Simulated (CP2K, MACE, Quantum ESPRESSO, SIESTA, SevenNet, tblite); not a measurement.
# Counterpoise by hand: 2H-MoS2/1T-ZrS2 heterobilayer (63 atoms), CP2K double zeta, PBE+D3(BJ)

The cell holds 63 atoms (12 Mo, 42 S and 9 Zr). Recipe: 12 cells of 2H-MoS2 (a = 3.16 Å, strained +0.15 %) and 9 cells of 1T-ZrS2 (a = 3.66 Å, -0.15 %) on one hexagonal cell, twist 30.00 deg; facing planes 3.3 Å apart; 12 Å of vacuum; displaced by a Gaussian of 0.01 Å.

Calculated with CP2K 2026.2: PBE+D3(BJ); DZVP-MOLOPT-SR, GTH-PBE potentials, 600 Ry; k-points Γ. All runs use one cell and frozen positions; the face is 104.1 Å².

| run | free energy (eV) |
| --- | --- |
| whole cell | -45581.510 |
| lower part alone | -28990.759 |
| upper part alone | -16587.866 |
| lower part, with the upper part's basis functions | -28991.076 |
| upper part, with the lower part's basis functions | -16588.049 |

Task: Find the interaction energy per area with and without counterpoise, and the basis set superposition error of each part.

**Working.**

Uncorrected: -45581.510 − (-28990.759) − (-16587.866) = -2.885 eV, or -27.7 meV/Å².

The added functions change the lower part by -28991.076 − (-28990.759) = -0.317 eV and the upper part by -16588.049 − (-16587.866) = -0.183 eV, both downwards, as a larger basis should.

Counterpoise: -45581.510 − (-28991.076) − (-16588.049) = -2.385 eV, or -22.9 meV/Å².

A plane-wave run of the same three cells (Quantum ESPRESSO, PBE+D3(BJ); plane waves, SSSP efficiency, 45/360 Ry; k-points Γ), whose basis doesn't follow the atoms, gives -2.375 eV, or -22.8 meV/Å². The uncorrected value lies 4.9 meV/Å² from it and the corrected one 0.1, on the same side.

Limits: the two programs also differ in potentials, and the geometry isn't a DFT minimum.

Wall times in the study that this comes from, which may hold more runs than are used here (PBE+D3(BJ), k-mesh 1×1×1), on shared hosts:

| program | run | formula | atoms | basis | hardware | runs | wall time |
| --- | --- | --- | --- | --- | --- | --- | --- |
| Quantum ESPRESSO's pw.x | SCF | Zr3Mo4S14 | 63 | – | 2 MPI ranks of Arm Neoverse V1 | 1 | 16 min |
| Quantum ESPRESSO's pw.x | SCF | MoS2 | 36 | – | 2 MPI ranks of Arm Neoverse V1 | 1 | 6.4 min |
| Quantum ESPRESSO's pw.x | SCF | ZrS2 | 27 | – | 2 MPI ranks of Arm Neoverse V1 | 1 | 6 min |

[Hosts, paths, dates, database ids (printed as entryN), source tags and the programs' standing remarks are cut or masked in the printed files.]

[This study's Quantum ESPRESSO runs used version 7.5.]
